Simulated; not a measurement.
Computed results, one entry a study.

```json
{"subject": "Effective band structure of SrMgAl4Si4 (Mg on 50 % of the Sr sites, one arrangement)", "lattice_ang": [[-4.1235, 0.0, 6.9644], [-4.1235, 0.0, -6.9644], [4.1235, -7.1421, 0.0]], "atoms": [["Mg", 0.5, 0.5, 0.5], ["Sr", 0.5, 0.5, 0.0], ["Sr", 0.0, 0.0, 0.5], ["Mg", 0.0, 0.0, 0.0], ["Si", 0.4598, 0.1985, 0.1709], ["Si", 0.4673, 0.211, 0.6607], ["Si", 0.9673, 0.711, 0.1607], ["Si", 0.9598, 0.6985, 0.6709], ["Si", 0.5327, 0.789, 0.3393], ["Si", 0.5402, 0.8015, 0.8291], ["Si", 0.0402, 0.3015, 0.3291], ["Si", 0.0327, 0.289, 0.8393], ["Al", 0.6495, 0.0149, 0.1677], ["Al", 0.6461, 0.022, 0.6659], ["Al", 0.1461, 0.522, 0.1659], ["Al", 0.1495, 0.5149, 0.6677], ["Al", 0.3539, 0.978, 0.3341], ["Al", 0.3505, 0.9851, 0.8323], ["Al", 0.8505, 0.4851, 0.3323], ["Al", 0.8539, 0.478, 0.8341]], "method": "DFT, PBEsol, plane-wave PAW, default files, scalar-relativistic (and 1 further level or step)", "program": "unnamed code", "settings_of_one_run": "cutoff 420 eV, 6×6×4 k-mesh, Fermi-Dirac occupations, smearing width 0.05 eV, photon energies (21.2, 60, 1486.7, 8047.8) eV, gaussian fwhm 0.15 eV, lorentzian fwhm at zero 0.05 eV, lorentzian slope 0.05 eV per eV, sample temperature 20 K, light linear, emission gaussian fwhm 0.8 eV, DOS method Gaussian, spectral half width 0.05 eV, supercell matrix ([-1, 0, 1], [-1, 0, -1], [0, -2, 0]), primitive lattice ([4.123505, 0.0, 0.0], [-2.061752, 3.57106, 0.0], [0.0, 0.0, 6.96437]) Å, paw", "cost": "3 runs, 2.5 min in all on 4 threads of AMD EPYC 9R14 (Zen 4), shared host (the runs of this entry)", "notes": "The structure was built from a prototype and need not be the compound’s stable phase. The program’s warnings: gradients without spin orbit. At 1486.7 eV the valence spectrum has its highest listed peaks within 13 eV at 1.9 eV (mixed, Si 3p leading), 2.5 eV (mixed, Si 3p leading), 4.3 eV (mixed, Si 3s leading), 5.5 eV (Al 3s) and 7.7 eV (Si 3s), and the deeper Sr 4p line at 16.9 eV is higher still (without the spin–orbit splitting that a measurement shows).", "results": {"least_gap_of_the_main_run_on_its_meshes_and_path": "under 0.05 eV or none", "weight_of_the_stored_levels_near_the_edges_6_ev_each_way_at_most_held_by_levels_of_under_half_a_state": "18 %, in 10.0 levels a point", "strongest_listed_peak_within_13_ev_of_the_zero_at_1486p7_ev": "7.7 eV binding, mostly Si 3s", "strongest_listed_peak_within_13_ev_of_the_zero_at_21p2_ev": "1.1 eV binding, mostly Si 3p"}}
```

[Logs are printed without paths, hosts, clocks, repeated set-up lines and the standing remarks that a program may print on its own settings, such as how far it seeks lower states.]

[Hosts, paths, dates, database ids (printed as entryN), source tags and the programs' standing remarks are cut or masked in the printed files.]

[Maps of the electrostatic potential energy from the program leave out the sawtooth potential of an applied field or a dipole correction, so their vacuum need not be flat; work functions include it.]
